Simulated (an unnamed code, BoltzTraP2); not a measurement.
# Si2SnGe (invented, CuAu-ordered zincblende type): deformation potentials from strained cells

Aim: how do the band edges of Si2SnGe (invented, CuAu-ordered zincblende type) move and split under small strains? The cell was relaxed beforehand at this level; its volume lies 5.6 % over that of the starting entry.

Program: the unnamed code. Level of theory: DFT LDA, scalar-relativistic, plane waves, PAW. Results are calculated unless marked as measured.

**1. The structure**

It takes space group P-4m2 (No. 115, tetragonal). Conventional cell: a = 4.042 Å, b = 4.042 Å, c = 5.747 Å, α = 90.00°, β = 90.00°, γ = 90.00°. Nearest to Ge lie 4 Si at 2.42 Å. Nearest to Sn lie 4 Si at 2.54 Å. Nearest to Si lie 2 Ge at 2.42 Å and 2 Sn at 2.54 Å. Farther neighbours are not listed.

**2. Tighter thresholds**

The runs that follow take small differences, which need a base closer to rest than an ordinary relaxation gives.

Contents of input.yaml:

```yaml
crystal:
  lattice:
    - [4.0419903999, 0.0, 0.0]
    - [0.0, 4.0419903999, 0.0]
    - [0.0, 0.0, 5.746764062]
  atoms:
    - { symbol: Ge, position: [0.0, 0.0, 0.0] }
    - { symbol: Sn, position: [0.5, 0.5, 0.5] }
    - { symbol: Si, position: [0.0, 0.5, 0.2312482827] }
    - { symbol: Si, position: [0.5, 0.0, 0.7687517173] }
kpoints:
  mp_grid: { grid: [10, 10, 6] }
hamiltonian:
  xc: lda
scf:
  occupations: { method: gaussian, width: 0.01 }
output:
  forces: true
  stress: true
  eigenvalues: true
relax:
  adjacent_minimum: "off"
  f_tol: 0.001
  max_steps: 60
  cell: { stress_tol: 0.01 }
```

Command:

```console
dft run input.yaml --threads 2 --pin off --max-ram 5120MiB --backend cpu --events-out ev --progress --plain --runs-dir out
```

Numbers of over 12 decimals in the logs are rounded to 6 here.

The program printed:

```text
Engine: dft, x86_64-unknown-linux-gnu
Pseudopotentials: kind: paw
Pseudopotential: Ge, paw, valence charge 14, recommended cutoff 420 eV (normal), Ge.paw
Pseudopotential: Sn, paw, valence charge 14, recommended cutoff 420 eV (normal), Sn.paw
Pseudopotential: Si, paw, valence charge 4, recommended cutoff 420 eV (normal), Si.paw
Functional definition: SPW92
  exchange = slater_x
[...]
F+E_penalty+E_count = -11312.08742654 eV   max|allowed force component| = 2.125e-4 eV/Å   (the final SCF, on the basis selected at the relaxed cell)
  cell:  # Å, volume = 93.8888 Å³
    - [4.0419903999, 0.0, 0.0]
    - [0.0, 4.0419903999, 0.0]
    - [0.0, 0.0, 5.746764062]
  atoms:
    - { symbol: Ge, position: [0.0, 0.0, 0.0] }
    - { symbol: Sn, position: [0.5, 0.5, 0.500000] }
    - { symbol: Si, position: [0.0, 0.5, 0.231248] }
    - { symbol: Si, position: [0.5, 0.0, 0.7687517173] }
[key lines of the parts left out:]
SCF converged after 7 iterations
Free energy (F): -11312.087427 eV
Fermi energy:    7.650356 eV
P = ⅓ Tr σ = 0.0001 GPa (0.001 kbar)
```

The job ended after 19 s (2 threads of Intel Xeon Platinum 8175M at 2.50GHz (Skylake/Cascade Lake), shared host; peak memory 0.49 GiB; 37 s of CPU time).

Little changed from the start: no atom moved by 0.005 Å and no cell edge by 0.1 %.

Numbers from this step:

| Quantity | Value |
| --- | --- |
| free energy | -11312.0874 eV |
| pressure | 7.76e-5 GPa |
| energy per atom | -2828.0219 eV |
| volume per atom | 23.47 Å³ |
| VBM k | 0, 0, 0 |
| CBM k | 0, -0.5, -0.5 |
| gap on the ground-state mesh | 0.1241 eV |
| direct gap on the ground-state mesh | 0.1607 eV |

**3. Effective masses**

The curvature is taken from levels at small steps around each extremum, in 13 directions and at two step lengths.

input.yaml, the sections that differ from step 2:

```yaml
scf:
  occupations: { method: gaussian, width: 0.01 }
  n_extra_bands: 10
output:
  eigenvalues: true
  eigenstates:
    kpoints:
      - [0.0, -0.5, -0.5]
      - [0.005146422, -0.5, -0.5]
      - [0.0, -0.494853578, -0.5]
      - [0.0, -0.5, -0.492682993]
      - [0.00363907, -0.49636093, -0.5]
      - [0.00363907, -0.50363907, -0.5]
      - [0.00363907, -0.5, -0.494826095]
      - [0.00363907, -0.5, -0.505173905]
      [... 204 more points cut here ...]
checkpoint:
  read: start.run
  write: ck
  compress: false
  write_wavefunctions: false
  write_every: 100000
# crystal, kpoints, hamiltonian: as in step 2
# relax: removed
```

The program printed:

```text
[...]
Crystal: 4 atoms, lattice volume = 93.889 Å³
Basis set: ecut = 420 eV, 1875 PW (Γ)
Bands: 28, of which v1, the nominal top of the filled ones, is band 18 counted from 1 (17 counted from 0)
Symmetry: 8 space group operations
[...]
k-points: 84 of 600 (time reversal used)
[...]
--- Band table (eV; the first three rows and the last of 84) ---
  k-point 0: bands = [... 14 lower, 4.5179, 7.4502, 7.5883, 7.5883, 7.7490, 8.1298, 9.0022, 9.8741, ... 6 higher]
  k-point 1: bands = [... 14 lower, 4.6197, 6.3524, 7.1490, 7.1490, 7.9502, 8.3740, 9.6810, 9.8727, ... 6 higher]
  k-point 2: bands = [... 14 lower, 4.9000, 4.9095, 6.4220, 6.4220, 8.0374, 8.6461, 9.6287, 10.7579, ... 6 higher]
  k-point 83: bands = [... 14 lower, 3.6763, 3.6763, 3.7471, 3.7978, 11.3221, 11.6131, 11.6131, 11.7330, ... 6 higher]
[key lines of the parts left out:]
SCF converged after 3 iterations
Free energy (F): -11312.087427 eV
Fermi energy:    7.650349 eV
```

Wall time 26 s (2 threads); peak memory 0.57 GiB; 51 s of CPU time.

This step gave:

```yaml
gap: 0.1241 eV
least_direct_gap_at_the_extrema: 0.1607 eV
```

Principal masses from central differences at 0.008 and 0.03 1/Å; none where several bands meet, where no mass tensor could be fitted or where the gap at the point is too small for a parabola. Band extrema:

| band | point | k1 | k2 | k3 | valleys in the zone | degeneracy | E - E_VBM (eV) | direct gap there (eV) | m1 (m_e) | m2 (m_e) | m3 (m_e) | DOS mass of one valley (m_e) | conductivity mass (m_e) | non-parabolicity (1/eV) |
| --- | --- | --- | --- | --- | --- | --- | --- | --- | --- | --- | --- | --- | --- | --- |
| conduction | R | 0 | -0.5 | -0.5 | 2 | 1 | 0.1241 | 1.036 | 0.0927 | 0.128 | 0.218 | 0.137 | 0.129 | 0.91 |
| conduction | Γ | 0 | 0 | 0 | 1 | 1 | 0.1607 | 0.1607 | 0.0465 | 0.0465 | 0.0557 | 0.0493 | 0.0492 | 7.3 |
| conduction | M | -0.5 | -0.5 | 0 | 1 | 1 | 0.3682 | 3.186 | 0.18 | 0.407 | 0.407 | 0.31 | 0.287 | - |
| valence | Γ | 0 | 0 | 0 | 1 | 2 | 0 | 0.1607 | - | - | - | - | - | - |

The refined gap is 0.124 eV, within a few meV of the value on the ground-state mesh.

**4. Strained cell: uniform, +0.5 %**

Uniform scaling of the cell gives the volume potentials and the stiffness against it.

The cell differs from the one that the last finished run ended in (a 4.042 → 4.062 Å, b 4.042 → 4.062 Å, c 5.747 → 5.775 Å).

Contents of input.yaml:

```yaml
crystal:
  lattice:
    - [4.0622003519, 0.0, 0.0]
    - [0.0, 4.0622003519, 0.0]
    - [0.0, 0.0, 5.7754978823]
  atoms:
    - { symbol: Ge, position: [0.0, 0.0, 0.0] }
    - { symbol: Sn, position: [0.5, 0.5, 0.5] }
    - { symbol: Si, position: [0.0, 0.5, 0.2312482827] }
    - { symbol: Si, position: [0.5, 0.0, 0.7687517173] }
kpoints:
  mp_grid: { grid: [8, 8, 6] }
hamiltonian:
  xc: lda
scf:
  occupations: { method: gaussian, width: 0.01 }
  n_extra_bands: 8
output:
  forces: true
  stress: true
  eigenvalues: true
  eigenstates:
    kpoints:
      - [0.0, 0.5, 0.5]
      - [0.5, 0.0, 0.5]
      - [0.0, 0.0, 0.0]
      - [0.5, 0.5, 0.0]
      - [0.0, 0.0, 0.0]
  write_potential: true
  volumetric_format: npy
relax:
  adjacent_minimum: "off"
  f_tol: 0.002
  max_steps: 30
```

The program printed:

```text
[...]
k-point 59: bands = [... 14 lower, 3.5612, 3.5612, 3.6311, 3.6781, 11.0940, 11.4193, 11.4193, 11.4914, ... 4 higher]
--- Relaxed structure (3 steps of the walk, 3 accepted, 0 SCFs on fresh bases) ---
  F+E_penalty+E_count = -11312.07907198 eV   max|allowed force component| = 4.325e-6 eV/Å
  atoms:
    - { symbol: Ge, position: [0, 0.0, 0.0] }
    - { symbol: Sn, position: [0.5, 0.5, 0.5] }
    - { symbol: Si, position: [0, 0.5, 0.231472] }
    - { symbol: Si, position: [0.5, 0.0, 0.768528] }
[key lines of the parts left out:]
SCF converged after 3 iterations
Free energy (F): -11312.079072 eV
Fermi energy:    7.445865 eV
P = ⅓ Tr σ = -1.0629 GPa (-10.629 kbar)
```

Elapsed: 22 s, on 2 threads; peak memory 0.47 GiB; 43 s of CPU time.

Hardly anything moved in the relaxation; the energy changed by under 0.2 meV an atom.

From the run's Fermi level; bands 1 to 18 are filled. Levels at the listed points:

| k1 | k2 | k3 | band 16 (eV) | band 17 (eV) | band 18 (eV) | band 19 (eV) | band 20 (eV) | band 21 (eV) |
| --- | --- | --- | --- | --- | --- | --- | --- | --- |
| 0 | 0.5 | 0.5 | -1.438 | -1.412 | -0.9439 | 0.043 | 0.8058 | 2.958 |
| 0.5 | 0 | 0.5 | -1.438 | -1.412 | -0.9439 | 0.043 | 0.8058 | 2.958 |
| 0 | 0 | 0 | -0.1758 | -0.043 | -0.043 | 0.0993 | 0.5199 | 1.281 |
| 0.5 | 0.5 | 0 | -3.007 | -3.007 | -2.816 | 0.3544 | 0.5661 | 0.5661 |
| 0 | 0 | 0 | -0.1758 | -0.043 | -0.043 | 0.0993 | 0.5199 | 1.281 |

The pressure is -1.06 GPa.

**5. Strained cell: uniform, -0.5 %**

The same strain reversed: the difference of the two runs gives the linear term.

The cell differs from the one that the last finished run ended in (a 4.062 → 4.022 Å, b 4.062 → 4.022 Å, c 5.775 → 5.718 Å).

input.yaml: that of step 4 with these lines changed.

```diff
@@ -2,5 +2,5 @@
   lattice:
-    - [4.0622003519, 0.0, 0.0]
-    - [0.0, 4.0622003519, 0.0]
-    - [0.0, 0.0, 5.7754978823]
+    - [4.0217804479, 0.0, 0.0]
+    - [0.0, 4.0217804479, 0.0]
+    - [0.0, 0.0, 5.7180302417]
   atoms:
```

The program printed:

```text
[...]
Crystal: 4 atoms, lattice volume = 92.488 Å³
Basis set: ecut = 420 eV, 1843 PW (Γ)
Bands: 26, of which v1, the nominal top of the filled ones, is band 18 counted from 1 (17 counted from 0)
Symmetry: 8 space group operations
[...]
k-points: 60 of 384 (time reversal used)
[...]
k-point 59: bands = [... 14 lower, 3.7941, 3.7941, 3.8662, 3.9208, 11.5547, 11.8104, 11.8104, 11.9623, ... 4 higher]
--- Relaxed structure (3 steps of the walk, 3 accepted, 0 SCFs on fresh bases) ---
  F+E_penalty+E_count = -11312.07906778 eV   max|allowed force component| = 1.878e-6 eV/Å
  atoms:
    - { symbol: Ge, position: [0, 0, 0] }
    - { symbol: Sn, position: [0.500000, 0.500000, 0.5] }
    - { symbol: Si, position: [0, 0.500000, 0.231021] }
    - { symbol: Si, position: [0.500000, 0, 0.768979] }
[key lines of the parts left out:]
SCF converged after 3 iterations
Free energy (F): -11312.079068 eV
Fermi energy:    7.860002 eV
P = ⅓ Tr σ = 1.1259 GPa (11.259 kbar)
```

Run time: 21 s. Hardware: 2 threads; peak memory 0.46 GiB.

Hardly anything moved in the relaxation; the energy changed by under 0.2 meV an atom.

From the run's Fermi level; bands 1 to 18 are filled. Levels at the listed points:

| k1 | k2 | k3 | band 16 (eV) | band 17 (eV) | band 18 (eV) | band 19 (eV) | band 20 (eV) | band 21 (eV) |
| --- | --- | --- | --- | --- | --- | --- | --- | --- |
| 0 | 0.5 | 0.5 | -1.523 | -1.494 | -1.004 | 0.0811 | 0.8657 | 2.902 |
| 0.5 | 0 | 0.5 | -1.523 | -1.494 | -1.004 | 0.0811 | 0.8657 | 2.902 |
| 0 | 0 | 0 | -0.2254 | -0.0811 | -0.0811 | 0.0891 | 0.4373 | 1.431 |
| 0.5 | 0.5 | 0 | -3.145 | -3.145 | -2.945 | 0.2561 | 0.482 | 0.482 |
| 0 | 0 | 0 | -0.2254 | -0.0811 | -0.0811 | 0.0891 | 0.4373 | 1.431 |

The pressure is 1.13 GPa.

**6. Strained cell: along x, +0.5 %**

A stretch along x gives the potentials and stresses for that axis.

The cell differs from the one that the last finished run ended in (a 4.022 → 4.062 Å, b 4.022 → 4.042 Å, c 5.718 → 5.747 Å).

input.yaml: that of step 5 with these lines changed.

```diff
@@ -2,5 +2,5 @@
   lattice:
-    - [4.0217804479, 0.0, 0.0]
-    - [0.0, 4.0217804479, 0.0]
-    - [0.0, 0.0, 5.7180302417]
+    - [4.0622003519, 0.0, 0.0]
+    - [0.0, 4.0419903999, 0.0]
+    - [0.0, 0.0, 5.746764062]
   atoms:
```

The program printed:

```text
[...]
Crystal: 4 atoms, lattice volume = 94.358 Å³
Basis set: ecut = 420 eV, 1875 PW (Γ)
Bands: 26, of which v1, the nominal top of the filled ones, is band 18 counted from 1 (17 counted from 0)
Symmetry: 4 space group operations
[...]
k-points: 100 of 384 (time reversal used)
[...]
k-point 99: bands = [... 14 lower, 3.6367, 3.6382, 3.7067, 3.7588, 11.2650, 11.5615, 11.5682, 11.6718, ... 4 higher]
--- Relaxed structure (4 steps of the walk, 4 accepted, 0 SCFs on fresh bases) ---
  F+E_penalty+E_count = -11312.08287485 eV   max|allowed force component| = 7.954e-5 eV/Å
  atoms:
    - { symbol: Ge, position: [0.0, 0.0, -0.000271841] }
    - { symbol: Sn, position: [0.5, 0.5, 0.499584] }
    - { symbol: Si, position: [0.0, 0.5, 0.231659] }
    - { symbol: Si, position: [0.5, 0.0, 0.769029] }
[key lines of the parts left out:]
SCF converged after 3 iterations
Free energy (F): -11312.082875 eV
Fermi energy:    7.575351 eV
P = ⅓ Tr σ = -0.3664 GPa (-3.664 kbar)
```

Run time: 39 s. Hardware: 2 threads; peak memory 0.55 GiB; 77 s of CPU time.

No atom moved by 0.005 Å in the relaxation.

From the run's Fermi level; bands 1 to 18 are filled. Levels at the listed points:

| k1 | k2 | k3 | band 16 (eV) | band 17 (eV) | band 18 (eV) | band 19 (eV) | band 20 (eV) | band 21 (eV) |
| --- | --- | --- | --- | --- | --- | --- | --- | --- |
| 0 | 0.5 | 0.5 | -1.453 | -1.427 | -0.9928 | 0.0323 | 0.8148 | 2.955 |
| 0.5 | 0 | 0.5 | -1.444 | -1.416 | -0.9442 | 0.087 | 0.8572 | 2.959 |
| 0 | 0 | 0 | -0.1756 | -0.0776 | -0.0323 | 0.0956 | 0.4909 | 1.329 |
| 0.5 | 0.5 | 0 | -3.042 | -3.039 | -2.847 | 0.3357 | 0.5468 | 0.557 |
| 0 | 0 | 0 | -0.1756 | -0.0776 | -0.0323 | 0.0956 | 0.4909 | 1.329 |

**7. Strained cell: along x, -0.5 %**

The opposite sign, so that central differences cancel the even orders.

The cell differs from the one that the last finished run ended in (a 4.062 → 4.022 Å).

input.yaml: that of step 6 with these lines changed.

```diff
@@ -2,3 +2,3 @@
   lattice:
-    - [4.0622003519, 0.0, 0.0]
+    - [4.0217804479, 0.0, 0.0]
     - [0.0, 4.0419903999, 0.0]
```

The program printed:

```text
[...]
Crystal: 4 atoms, lattice volume = 93.419 Å³
Basis set: ecut = 420 eV, 1859 PW (Γ)
Bands: 26, of which v1, the nominal top of the filled ones, is band 18 counted from 1 (17 counted from 0)
Symmetry: 4 space group operations
[...]
k-points: 100 of 384 (time reversal used)
[...]
--- Relaxed structure (4 steps of the walk, 4 accepted, 0 SCFs on fresh bases) ---
  F+E_penalty+E_count = -11312.08279990 eV   max|allowed force component| = 1.045e-4 eV/Å
  atoms:
    - { symbol: Ge, position: [0, 0, 0.000282207] }
    - { symbol: Sn, position: [0.500000, 0.5, 0.500420] }
    - { symbol: Si, position: [0, 0.5, 0.230828] }
    - { symbol: Si, position: [0.500000, 0, 0.768469] }
[key lines of the parts left out:]
SCF converged after 3 iterations
Free energy (F): -11312.082800 eV
Fermi energy:    7.722856 eV
P = ⅓ Tr σ = 0.3588 GPa (3.588 kbar)
```

It took 38 s on 2 threads; peak memory 0.53 GiB.

No atom moved by 0.005 Å in the relaxation.

From the run's Fermi level; bands 1 to 18 are filled. Levels at the listed points:

| k1 | k2 | k3 | band 16 (eV) | band 17 (eV) | band 18 (eV) | band 19 (eV) | band 20 (eV) | band 21 (eV) |
| --- | --- | --- | --- | --- | --- | --- | --- | --- |
| 0 | 0.5 | 0.5 | -1.504 | -1.474 | -0.9497 | 0.0957 | 0.8597 | 2.911 |
| 0.5 | 0 | 0.5 | -1.513 | -1.485 | -0.9997 | 0.0406 | 0.818 | 2.905 |
| 0 | 0 | 0 | -0.2223 | -0.0882 | -0.0406 | 0.0999 | 0.4772 | 1.375 |
| 0.5 | 0.5 | 0 | -3.108 | -3.105 | -2.909 | 0.2802 | 0.4962 | 0.5064 |
| 0 | 0 | 0 | -0.2223 | -0.0882 | -0.0406 | 0.0999 | 0.4772 | 1.375 |

**8. Strained cell: along z, +0.5 %**

A stretch along z gives the potentials and stresses for that axis.

The cell differs from the one that the last finished run ended in (a 4.022 → 4.042 Å, c 5.747 → 5.775 Å).

input.yaml: that of step 7 with these lines changed.

```diff
@@ -2,5 +2,5 @@
   lattice:
-    - [4.0217804479, 0.0, 0.0]
+    - [4.0419903999, 0.0, 0.0]
     - [0.0, 4.0419903999, 0.0]
-    - [0.0, 0.0, 5.746764062]
+    - [0.0, 0.0, 5.7754978823]
   atoms:
```

The program printed:

```text
[...]
Crystal: 4 atoms, lattice volume = 94.358 Å³
Basis set: ecut = 420 eV, 1875 PW (Γ)
Bands: 26, of which v1, the nominal top of the filled ones, is band 18 counted from 1 (17 counted from 0)
Symmetry: 8 space group operations
[...]
k-points: 60 of 384 (time reversal used)
[...]
k-point 59: bands = [... 14 lower, 3.6389, 3.6389, 3.7123, 3.7562, 11.2080, 11.5155, 11.5155, 11.6125, ... 4 higher]
--- Relaxed structure (3 steps of the walk, 3 accepted, 0 SCFs on fresh bases) ---
  F+E_penalty+E_count = -11312.08285712 eV   max|allowed force component| = 1.769e-6 eV/Å
  atoms:
    - { symbol: Ge, position: [0, 0.0, 0.0] }
    - { symbol: Sn, position: [0.5, 0.5, 0.500000] }
    - { symbol: Si, position: [0, 0.5, 0.231335] }
    - { symbol: Si, position: [0.5, 0.0, 0.768665] }
[key lines of the parts left out:]
SCF converged after 3 iterations
Free energy (F): -11312.082857 eV
Fermi energy:    7.590885 eV
P = ⅓ Tr σ = -0.3728 GPa (-3.728 kbar)
```

Wall time 20 s (2 threads); peak memory 0.47 GiB.

From the run's Fermi level; bands 1 to 18 are filled. Levels at the listed points:

| k1 | k2 | k3 | band 16 (eV) | band 17 (eV) | band 18 (eV) | band 19 (eV) | band 20 (eV) | band 21 (eV) |
| --- | --- | --- | --- | --- | --- | --- | --- | --- |
| 0 | 0.5 | 0.5 | -1.497 | -1.469 | -0.9491 | 0.0516 | 0.8089 | 2.911 |
| 0.5 | 0 | 0.5 | -1.497 | -1.469 | -0.9491 | 0.0516 | 0.8089 | 2.911 |
| 0 | 0 | 0 | -0.222 | -0.0516 | -0.0516 | 0.108 | 0.5071 | 1.325 |
| 0.5 | 0.5 | 0 | -3.072 | -3.072 | -2.877 | 0.3005 | 0.5169 | 0.5169 |
| 0 | 0 | 0 | -0.222 | -0.0516 | -0.0516 | 0.108 | 0.5071 | 1.325 |

(Continued in part 2 of 2.)

[Launcher and loader lines and one remark on files are left out of these logs.]

[Logs are printed without paths, hosts, clocks, repeated set-up lines and the standing remarks that a program may print on its own settings, such as how far it seeks lower states.]

[Hosts, paths, dates, database ids (printed as entryN), source tags and the programs' standing remarks are cut or masked in the printed files.]
